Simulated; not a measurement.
## 1T-CaBr2 bilayer (AA) in a perpendicular field

Wanted: the out-of-plane response of the 1T-CaBr2 bilayer (AA). A positive field points along +c.

Main program and level: unnamed code; plane-wave DFT, r2SCAN-D4, built-in PAW.

## (1) Set-up

The cell holds 6 atoms: 4 Br and 2 Ca. Its edges and angles: a = 4.270 Å, b = 4.270 Å, c = 49.448 Å, α = 90.0°, β = 90.0°, γ = 120.0°. Regions: layer 1: 1T-CaBr2, 3 atoms (2 Br and 1 Ca); layer 2: 1T-CaBr2, 3 atoms (2 Br and 1 Ca). Vacuum lies along c.

## (2) Relaxing the slab

The starting cell is a guess, so the in-plane lattice and the atoms are relaxed first, with the slab cut off from its images along the normal.

input.yaml

```yaml
crystal:
  lattice:
    - [4.27, 0.0, 0.0]
    - [-2.135, 3.6979284742, 0.0]
    - [0.0, 0.0, 49.4478500852]
  atoms:
    - { symbol: Br, position: [0.6666666667, 0.3333333333, 0.4064888557] }
    - { symbol: Ca, position: [0.0, 0.0, 0.4370657669] }
    - { symbol: Br, position: [0.3333333333, 0.6666666667, 0.4676426782] }
    - { symbol: Br, position: [0.6666666667, 0.3333333333, 0.5323573218] }
    - { symbol: Ca, position: [0.0, 0.0, 0.5629342331] }
    - { symbol: Br, position: [0.3333333333, 0.6666666667, 0.5935111443] }
  periodic: [true, true, false]
kpoints:
  mp_grid: { grid: [12, 12, 1] }
hamiltonian:
  xc: r2scan
  dispersion: d4
scf:
  occupations: { method: fermi_dirac, width: 0.05 }
  convergence: { dr2_threshold: 1.0e-09 }
relax:
  f_tol: 0.004
  max_steps: 90
  cell: {}
output:
  write_potential: true
  write_density: true
  volumetric_format: npy
```

Launch:

```bash
$ dft run input.yaml --threads 4 --pin off --max-ram 12288MiB --backend cpu --events-out ev --progress --plain --runs-dir out
```

Numbers of over 12 decimals in the logs are rounded to 6 here.

The program printed:

```text
Warning: relax.cell: scf.convergence.dr2_threshold = 1e-9 eV is looser than the 1.61952178881e-10 eV advised for a relaxation that steers and ends on the stress (1e-10 eV for each atom of the cell: 6, times the square of relax.cell.stress_2d_tol = 0.05 N/m over 19.2 Å (the atoms' height at the walk's start and 5 Å past either face), 2.598e-2 GPa, over a crystal's default 0.05). What an SCF threshold leaves in a stress goes as its square root, and in the free energy as the threshold itself, and one threshold admits the most on a small cell: [figures from the program's tests cut] Set scf.convergence.dr2_threshold to 1.61952178881e-10 eV or tighter. [rest of the remark cut]
Engine: dft, aarch64-unknown-linux-gnu
Pseudopotentials: kind: paw
Pseudopotential: Br, paw, valence charge 7, recommended cutoff 500 eV (meta_gga), Br.paw
Pseudopotential: Ca, paw, valence charge 10, recommended cutoff 500 eV (meta_gga), Ca.paw
Functional definition: r2SCAN
  parameter k0 = 0.174
  parameter k1 = 0.065
  parameter a1 = 4.9479
  exchange = r2scan_x(k0 = k0, k1 = k1, a1 = a1)
  correlation = r2scan_c
Crystal: 6 atoms, lattice volume = 780.789 Å³
Basis set: ecut = 500 eV, 19843 PW (Γ), exchange–correlation on 128×128×1500 points (64 copies of the dense FFT grid, shifted against one another)
Bands: 30, of which v1, the nominal top of the filled ones, is band 24 counted from 1 (23 counted from 0)
Symmetry: 12 space group operations
Space group: P-3m1 (ITA 164), of the structure as read, at distance tolerance 9.2e-5 Å
k-points: 19 of 144
Non-local potential: Br, projectors of the file, l = 0: 2, l = 1: 2, l = 2: 2
Non-local potential: Ca, projectors of the file, l = 0: 3, l = 1: 2, l = 2: 2
PAW form: soft (Blöchl's): semilocal exchange-correlation on the pseudo side does not see the compensation charge
PAW frozen core: Br, regenerated for the run's functional (the file was generated under x = pbe(κ = 0.804, μ = 0.219515), c = pbe(β = 0.066725))
PAW frozen core: Ca, regenerated for the run's functional (the file was generated under x = pbe(κ = 0.804, μ = 0.219515), c = pbe(β = 0.066725))
PAW one-centre angular grid: Br, 302 points (default); XC on 160 Gauss nodes
PAW one-centre angular grid: Ca, 302 points (default); XC on 160 Gauss nodes
Initial density: superposition of atomic densities (neutral atoms: chi_scale 0, normalization atom), corrected by the library's trained network
Initial wavefunctions: pseudopotential atomic-orbital guess
Functional: x = r2scan, c = r2scan; τ floored in thin density (d = 2e-4 eV/Å³)
SCF iter   1: F=—  HF=-14828.928800 eV  |F-HF|=—  |Δ(HF+E_count)|=         —  Δρ=1.82e-3  dr2=4.97e-2  dr2_τ=1.77e-2  ethr=1.77e-3  ⟨swp⟩=24.0  Hψ=6078  notcnv=0
preconditioner: auto → Resta (q_TF=auto, 1.714 Å⁻¹)  ε∞=1.5  [insulator: Δε(μ)=5.502 eV  Ē_g=10.774 eV  σ=0.050 eV  W_gap=1.00  n_scr=44 (ndim 8)  ℏωp=7.5 eV  f_vac=0.738  D(μ)=0.00/eV (n_scr^D=0)  ε∞_Penn≈1.5  vacuum switching on, ρ_ref=8.4e-3 e/Å³]
SCF iter   2: F=—  HF=-14829.004631 eV  |F-HF|=—  |Δ(HF+E_count)|=   7.58e-2  Δρ=6.87e-4  dr2=2.74e-3  dr2_τ=4.92e-4  ethr=1.04e-4  ⟨swp⟩=4.3  Hψ=1396  notcnv=0  defer=35
SCF iter   3: F=—  HF=-14829.004923 eV  |F-HF|=—  |Δ(HF+E_count)|=   2.92e-4  Δρ=2.65e-4  dr2=4.43e-4  dr2_τ=3.08e-5  ethr=5.72e-6  ⟨swp⟩=3.6  Hψ=1381  notcnv=0  defer=35
SCF iter   4: F=—  HF=-14829.005094 eV  |F-HF|=—  |Δ(HF+E_count)|=   1.70e-4  Δρ=7.53e-5  dr2=3.75e-5  dr2_τ=4.67e-6  ethr=9.22e-7  ⟨swp⟩=2.6  Hψ=989  notcnv=0  defer=35
SCF iter   5: F=—  HF=-14829.005114 eV  |F-HF|=—  |Δ(HF+E_count)|=   2.04e-5  Δρ=1.90e-5  dr2=6.39e-6  dr2_τ=4.10e-7  ethr=7.80e-8  ⟨swp⟩=3.7  Hψ=1157  notcnv=0  defer=35
SCF iter   6: F=—  HF=-14829.005116 eV  |F-HF|=—  |Δ(HF+E_count)|=   1.97e-6  Δρ=5.67e-6  dr2=1.81e-7  dr2_τ=2.58e-8  ethr=1.33e-8  ⟨swp⟩=2.5  Hψ=877  notcnv=0  defer=35
SCF iter   7: F=—  HF=-14829.005142 eV  |F-HF|=—  |Δ(HF+E_count)|=   2.59e-5  Δρ=1.15e-6  dr2=1.26e-8  dr2_τ=1.44e-9  ethr=3.77e-10  ⟨swp⟩=2.8  Hψ=1153  notcnv=0  defer=35
SCF iter   8: F=-14829.005142 eV  HF=-14829.005142 eV  |F-HF|=2.30e-9  |Δ(HF+E_count)|=   2.42e-8  Δρ=2.89e-7  dr2=7.37e-10  dr2_τ=5.75e-11  ethr=2.08e-12  ⟨swp⟩=9.1  Hψ=4717  notcnv=0
SCF 1 converged in 8 iterations: F = -14829.005142 eV  dr2 = 7.37e-10
  greatest PAW one-centre occupation: 0.995 electrons in one spin orbital (limit 2), on the Ca atom at site 4 (counted from 0), in its partial waves of l = 0
relax step   1: F+E_penalty+E_count = -14829.00514177 eV  Δ(F+E_penalty+E_count) = +0.000e0 eV  max|allowed force component| = 1.371e-1 eV/Å  Δτ_max = 0.0000 Å  P = +0.110 N/m  Ω = 780.789 Å³  fix = [c, alpha, beta]  reactions: c +0.000 N/m  (8 SCF iters, accepted)
Crystal: 6 atoms, lattice volume = 772.206 Å³
Basis set: ecut = 500 eV, 19699 PW (Γ), exchange–correlation on 128×128×1500 points (64 copies of the dense FFT grid, shifted against one another)
Initial density: handed on by an earlier stage of this run
Initial wavefunctions: those handed on with the density
iter 1 solved again at ethr=4.82e-5 eV; its pass at ethr=3.10e-3 eV (dr2=2.31e-2 eV) is discarded
SCF iter   1: F=—  HF=-14829.116133 eV  |F-HF|=—  |Δ(HF+E_count)|=         —  Δρ=9.95e-4  dr2=2.25e-2  dr2_τ=1.85e-1  ethr=4.82e-5  ⟨swp⟩=2.4  Hψ=4651  notcnv=0
preconditioner: auto → Resta (q_TF=auto, 1.717 Å⁻¹)  ε∞=1.5  [insulator: Δε(μ)=5.301 eV  Ē_g=10.542 eV  σ=0.050 eV  W_gap=1.00  n_scr=44 (ndim 8)  ℏωp=7.6 eV  f_vac=0.734  D(μ)=0.00/eV (n_scr^D=0)  ε∞_Penn≈1.5  vacuum switching on, ρ_ref=8.1e-3 e/Å³]
SCF iter   2: F=—  HF=-14829.011265 eV  |F-HF|=—  |Δ(HF+E_count)|=   1.05e-1  Δρ=4.74e-4  dr2=2.62e-3  dr2_τ=1.74e-4  ethr=4.68e-5  ⟨swp⟩=3.3  Hψ=1272  notcnv=0
SCF iter   3: F=—  HF=-14829.010968 eV  |F-HF|=—  |Δ(HF+E_count)|=   2.97e-4  Δρ=2.44e-4  dr2=4.54e-4  dr2_τ=1.63e-5  ethr=5.47e-6  ⟨swp⟩=2.1  Hψ=836  notcnv=0
SCF iter   4: F=—  HF=-14829.011045 eV  |F-HF|=—  |Δ(HF+E_count)|=   7.75e-5  Δρ=8.47e-5  dr2=1.07e-4  dr2_τ=5.51e-6  ethr=9.47e-7  ⟨swp⟩=2.9  Hψ=1200  notcnv=0
SCF iter   5: F=—  HF=-14829.011046 eV  |F-HF|=—  |Δ(HF+E_count)|=   9.19e-7  Δρ=2.61e-5  dr2=6.70e-6  dr2_τ=2.39e-7  ethr=2.23e-7  ⟨swp⟩=2.2  Hψ=831  notcnv=0
SCF iter   6: F=—  HF=-14829.011051 eV  |F-HF|=—  |Δ(HF+E_count)|=   4.95e-6  Δρ=4.97e-6  dr2=3.67e-7  dr2_τ=2.36e-8  ethr=1.40e-8  ⟨swp⟩=3.6  Hψ=1264  notcnv=0
SCF iter   7: F=—  HF=-14829.011079 eV  |F-HF|=—  |Δ(HF+E_count)|=   2.75e-5  Δρ=1.35e-6  dr2=5.59e-8  dr2_τ=1.62e-9  ethr=7.65e-10  ⟨swp⟩=2.7  Hψ=1121  notcnv=0
[...]
SCF iter   6: F=—  HF=-14829.016724 eV  |F-HF|=—  |Δ(HF+E_count)|=   1.27e-6  Δρ=7.23e-6  dr2=5.61e-7  dr2_τ=6.60e-8  ethr=1.72e-8  ⟨swp⟩=2.5  Hψ=1077  notcnv=0
SCF iter   7: F=—  HF=-14829.016756 eV  |F-HF|=—  |Δ(HF+E_count)|=   3.20e-5  Δρ=2.32e-6  dr2=3.45e-8  dr2_τ=5.81e-9  ethr=1.17e-9  ⟨swp⟩=2.9  Hψ=1022  notcnv=0
SCF iter   8: F=—  HF=-14829.016756 eV  |F-HF|=—  |Δ(HF+E_count)|=   3.65e-8  Δρ=4.14e-7  dr2=1.24e-9  dr2_τ=3.28e-10  ethr=7.19e-11  ⟨swp⟩=2.3  Hψ=1069  notcnv=0
SCF iter   9: F=-14829.016756 eV  HF=-14829.016756 eV  |F-HF|=9.28e-11  |Δ(HF+E_count)|=  2.18e-10  Δρ=1.33e-7  dr2=8.34e-11  dr2_τ=2.23e-11  ethr=2.08e-12  ⟨swp⟩=10.5  Hψ=4255  notcnv=0
SCF 3 converged in 9 iterations: F = -14829.016756 eV  dr2 = 8.34e-11
relax step   3: F+E_penalty+E_count = -14829.01675625 eV  Δ(F+E_penalty+E_count) = -5.678e-3 eV  max|allowed force component| = 1.729e-2 eV/Å  Δτ_max = 0.0774 Å  P = -0.263 N/m  Ω = 772.926 Å³  energy of the carried Pulay correction = +2.573e-4 eV  fix = [c, alpha, beta]  reactions: c -0.000 N/m  (9 SCF iters, accepted)
[...]
relax step   4: F+E_penalty+E_count = -14829.01742000 eV  Δ(F+E_penalty+E_count) = -6.637e-4 eV  max|allowed force component| = 1.905e-3 eV/Å  Δτ_max = 0.0235 Å  P = -0.138 N/m  Ω = 771.560 Å³  energy of the carried Pulay correction = +3.023e-4 eV  fix = [c, alpha, beta]  reactions: c -0.000 N/m  (8 SCF iters, accepted)
[...]
relax step   5: F+E_penalty+E_count = -14829.01782141 eV  Δ(F+E_penalty+E_count) = -4.014e-4 eV  max|allowed force component| = 5.493e-4 eV/Å  Δτ_max = 0.0063 Å  P = -0.042 N/m  Ω = 768.918 Å³  energy of the carried Pulay correction = +3.896e-4 eV  fix = [c, alpha, beta]  reactions: c -0.000 N/m  (7 SCF iters, accepted)
[...]
relax step   6: F+E_penalty+E_count = -14829.01789635 eV  Δ(F+E_penalty+E_count) = -7.494e-5 eV  max|allowed force component| = 2.264e-4 eV/Å  Δτ_max = 0.0046 Å  P = +0.000 N/m  Ω = 767.704 Å³  energy of the carried Pulay correction = +4.297e-4 eV  fix = [c, alpha, beta]  reactions: c +0.000 N/m  (7 SCF iters, accepted)
Initial wavefunctions: pseudopotential atomic-orbital guess (no wavefunctions were taken with the density)
iter 1 solved again at ethr=9.01e-6 eV; its pass at ethr=3.10e-3 eV (dr2=4.32e-3 eV) is discarded
SCF iter   1: F=—  HF=-14829.017396 eV  |F-HF|=—  |Δ(HF+E_count)|=         —  Δρ=1.16e-5  dr2=1.50e-7  dr2_τ=3.56e-7  ethr=9.01e-6  ⟨swp⟩=4.0  Hψ=7604  notcnv=0
eigensolver tolerance schedule: the retry pair's looser diagonalisation over-reported the residual by 28814.51 of it (diagonalisation noise at an unbounded share of the residual, at the tolerance the schedule requests for it); recorded, not acted on — ethr = c·dr2/N_el stays at c = 1.0e-1
preconditioner: auto → Resta (q_TF=auto, 1.719 Å⁻¹)  ε∞=1.5  [insulator: Δε(μ)=5.332 eV  Ē_g=10.544 eV  σ=0.050 eV  W_gap=1.00  n_scr=44 (ndim 8)  ℏωp=7.6 eV  f_vac=0.734  D(μ)=0.00/eV (n_scr^D=0)  ε∞_Penn≈1.5  vacuum switching on, ρ_ref=8.1e-3 e/Å³]
SCF iter   2: F=—  HF=-14829.017474 eV  |F-HF|=—  |Δ(HF+E_count)|=   7.77e-5  Δρ=4.74e-6  dr2=5.92e-8  dr2_τ=5.19e-8  ethr=3.13e-10  ⟨swp⟩=5.4  Hψ=2272  notcnv=0
SCF iter   3: F=—  HF=-14829.017474 eV  |F-HF|=—  |Δ(HF+E_count)|=   3.40e-8  Δρ=3.14e-6  dr2=1.19e-8  dr2_τ=1.90e-8  ethr=1.23e-10  ⟨swp⟩=2.3  Hψ=863  notcnv=0
SCF iter   4: F=-14829.017474 eV  HF=-14829.017474 eV  |F-HF|=1.48e-9  |Δ(HF+E_count)|=   4.55e-8  Δρ=5.26e-7  dr2=5.61e-10  dr2_τ=5.92e-10  ethr=2.08e-12  ⟨swp⟩=15.2  Hψ=5494  notcnv=0
SCF 7 converged in 4 iterations: F = -14829.017474 eV  dr2 = 5.61e-10
relax step   7: F+E_penalty+E_count = -14829.01747405 eV  Δ(F+E_penalty+E_count) = +4.223e-4 eV  max|allowed force component| = 2.228e-4 eV/Å  Δτ_max = 0.0000 Å  P = -0.001 N/m  Ω = 767.704 Å³  fix = [c, alpha, beta]  reactions: c -0.000 N/m  stress off target by 1.05e-3 N/m on what of the cell is left free  SCF on the basis re-selected at this cell (its energy is not comparable with the rows above)  (4 SCF iters)
basis re-selected at this cell: Δ(F+E_penalty+E_count) = +4.223e-4 eV, ΔP = -0.001 N/m vs the last step (what re-selecting the basis moved, of the pressure what is left beyond the Pulay correction that the steps carried, after the strain that the cell walked since its last selection, with what the two solves' SCF thresholds leave and, on support functions, any second-order correction that the steps lacked; it is no m [...]
WARN: The output density's exchange-correlation potential varies sharply where the density is thin. Do not read a vacuum level from v_tot or v_xc, or from such a field of the output density. On a cell that repeats whose density bears no net charge and no dipole along the vacuum's axis use v_es (v_loc + v_h of the components); under efield.dipole_correction with no amplitude use v_es + v_field, which holds any externa [...]
SCF converged after 4 iterations
Free energy (F): -14829.017474 eV
Harris-Foulkes:  -14829.017474 eV  (|F-HF|=1.48e-9)
Internal energy: -14829.017474 eV  (E = F + TS)
E sigma→0 (E₀):  -14829.017474 eV
Fermi energy:    -5.123736 eV
--- Per-component energies (eV) ---
  E_band       = -912.166320
  E_kinetic    = 1093.171509
  E_local      = -115695.165802  (includes V_loc(G=0)·N_el)
  E_nonlocal   = 405.981249
  E_hartree    = 57125.837865
  E_xc         = -1279.363545
  E_vxc        = -850.009727  (∫ρ·V_xc dr)
  E_paw        = -10808.142801  (= ΣΔE_a)
  E_vpaw       = -164.892434  (= ΣTr[D̂ρ^β])
  E_aug_tail   = -0.000008  (compensation charges beyond the density's cutoff)
  E_vtau       = 47.071643  (kinetic-family band-sum trace: ∫τ·v_τ [+ j·A + Jᵃ·Aᵃ] dr)
  E_ewald      = 54330.141663
  E_disp       = -0.403499  (pairwise vdW)
  E_core_change = -1.074105  (= ΣΔE_core)
  E_smearing   = -0.000000  (= −TS)
  E_closure    = 0.000000  (closes the sum)
  Σ components = -14829.017474   (vs F -14829.017474, Δ=0.00e0)
--- Forces (eV/Å), atoms counted from 1 ---
  atom   1  Br     0.00000000    -0.00000000     0.00013109
  atom   2  Ca     0.00000000    -0.00000000    -0.00022285
  atom   3  Br    -0.00000000     0.00000000     0.00006252
  atom   4  Br    -0.00000000    -0.00000000    -0.00006252
  atom   5  Ca    -0.00000000     0.00000000     0.00022285
  atom   6  Br     0.00000000     0.00000000    -0.00013109
  max |Σ_I F_I| component: 2.71e-20 eV/Å
--- 2D stress c σ (N/m, compression-positive) ---
       -0.001054       0.000000      -0.000000
       -0.000000      -0.001054       0.000000
       -0.000000       0.000000      -0.000000
  P = ½ c Tr σ = -0.0011 N/m
--- Band table (eV; the first three rows and the last of 19) ---
  k-point 0: bands = [... 20 lower, -8.0261, -7.9709, -7.9709, -7.8437, -2.0181, -1.7027, -1.6491, -1.6491, ... 2 higher]
  k-point 1: bands = [... 20 lower, -8.0936, -8.0662, -8.0047, -7.8161, -1.8488 (-1.8488°), -1.7317, -1.6642, -1.5720, ... 2 higher]
  k-point 2: bands = [... 20 lower, -8.1712, -8.0967, -8.0933, -7.8305, -1.9521, -1.8707, -1.3643, -1.3385, ... 2 higher]
  k-point 18: bands = [... 20 lower, -8.5876, -8.5876, -8.3775, -8.3775, -1.4312, -1.2538, -1.1671, -1.1671, ... 2 higher]
  ° read free of the cell's end (the report's vacuum.weakly_bound_levels)
--- Relaxed structure (6 steps of the walk, 6 accepted, 1 SCFs on fresh bases) ---
  F+E_penalty+E_count = -14829.01747405 eV   max|allowed force component| = 2.228e-4 eV/Å   (the final SCF, on the basis selected at the relaxed cell)
  cell:  # Å, volume = 767.7044 Å³
    - [4.234070, 0, 0]
    - [-2.117035, 3.666812, 0]
    - [0, 0, 49.4478500852]
  atoms:
    - { symbol: Br, position: [0.666667, 0.333333, 0.404227] }
    - { symbol: Ca, position: [0, 0, 0.435805] }
    - { symbol: Br, position: [0.333333, 0.666667, 0.467345] }
    - { symbol: Br, position: [0.666667, 0.333333, 0.532655] }
    - { symbol: Ca, position: [0, 0, 0.564195] }
    - { symbol: Br, position: [0.333333, 0.666667, 0.595773] }
```

The job ended after 2.3 min (4 threads of Arm Neoverse V1, shared host; peak memory 2.7 GiB).

The steps of the relaxation:

```csv
step,energy less that of the first step (eV),largest force component (eV/Å),volume (Å³)
1,0.0000,0.1371,780.79
2,-0.0059,0.1247,772.21
3,-0.0116,0.0173,772.93
4,-0.0123,0.0019,771.56
5,-0.0127,0.0005,768.92
6,-0.0128,0.0002,767.70
7*,-0.0123,0.0002,767.70
```

Relaxation steps marked * repeat the geometry before them on a plane-wave basis chosen anew for their cell, so energy and pressure can jump there.

The run keeps the 12 symmetry operations that it works with, so distortions that break them were not tested.

```csv
cell as run,before,after,change
a (Å),4.270,4.234,-0.8 %
b (Å),4.270,4.234,-0.8 %
```

The atoms that moved most (Å, along periodic axes as changes of fractional coordinates times the final cell, across vacuum about the mean position):

```csv
atom,dx,dy,dz,length
Br6,0.000,0.000,0.112,0.112
Br1,0.000,0.000,-0.112,0.112
Ca2,0.000,0.000,-0.062,0.062
Ca5,0.000,0.000,0.062,0.062
Br3,0.000,0.000,-0.015,0.015
Br4,0.000,0.000,0.015,0.015
```

Final coordinates:

```cif
data_structure
_symmetry_space_group_name_H-M 'P 1'
_symmetry_Int_Tables_number 1
_cell_length_a 4.2341
_cell_length_b 4.2341
_cell_length_c 49.4479
_cell_angle_alpha 90.000
_cell_angle_beta 90.000
_cell_angle_gamma 120.000
_cell_volume 767.70
loop_
_atom_site_label
_atom_site_type_symbol
_atom_site_fract_x
_atom_site_fract_y
_atom_site_fract_z
_atom_site_occupancy
Br1 Br 0.66667 0.33333 0.40423 1
Ca2 Ca 0.00000 0.00000 0.43580 1
Br3 Br 0.33333 0.66667 0.46735 1
Br4 Br 0.66667 0.33333 0.53265 1
Ca5 Ca 0.00000 0.00000 0.56420 1
Br6 Br 0.33333 0.66667 0.59577 1
```

Numbers from this step:

```
gap on the k-mesh : 5.332 eV
```

The lattice constant a goes from 4.270 to 4.234 Å.

(Continued in part 2 of 3.)

[Logs are printed without paths, hosts, clocks, repeated set-up lines and the standing remarks that a program may print on its own settings, such as how far it seeks lower states.]

[Hosts, paths, dates, database ids (printed as entryN), source tags and the programs' standing remarks are cut or masked in the printed files.]

[Maps of the electrostatic potential energy from the program leave out the sawtooth potential of an applied field or a dipole correction, so their vacuum need not be flat; planar profiles and work functions include it.]
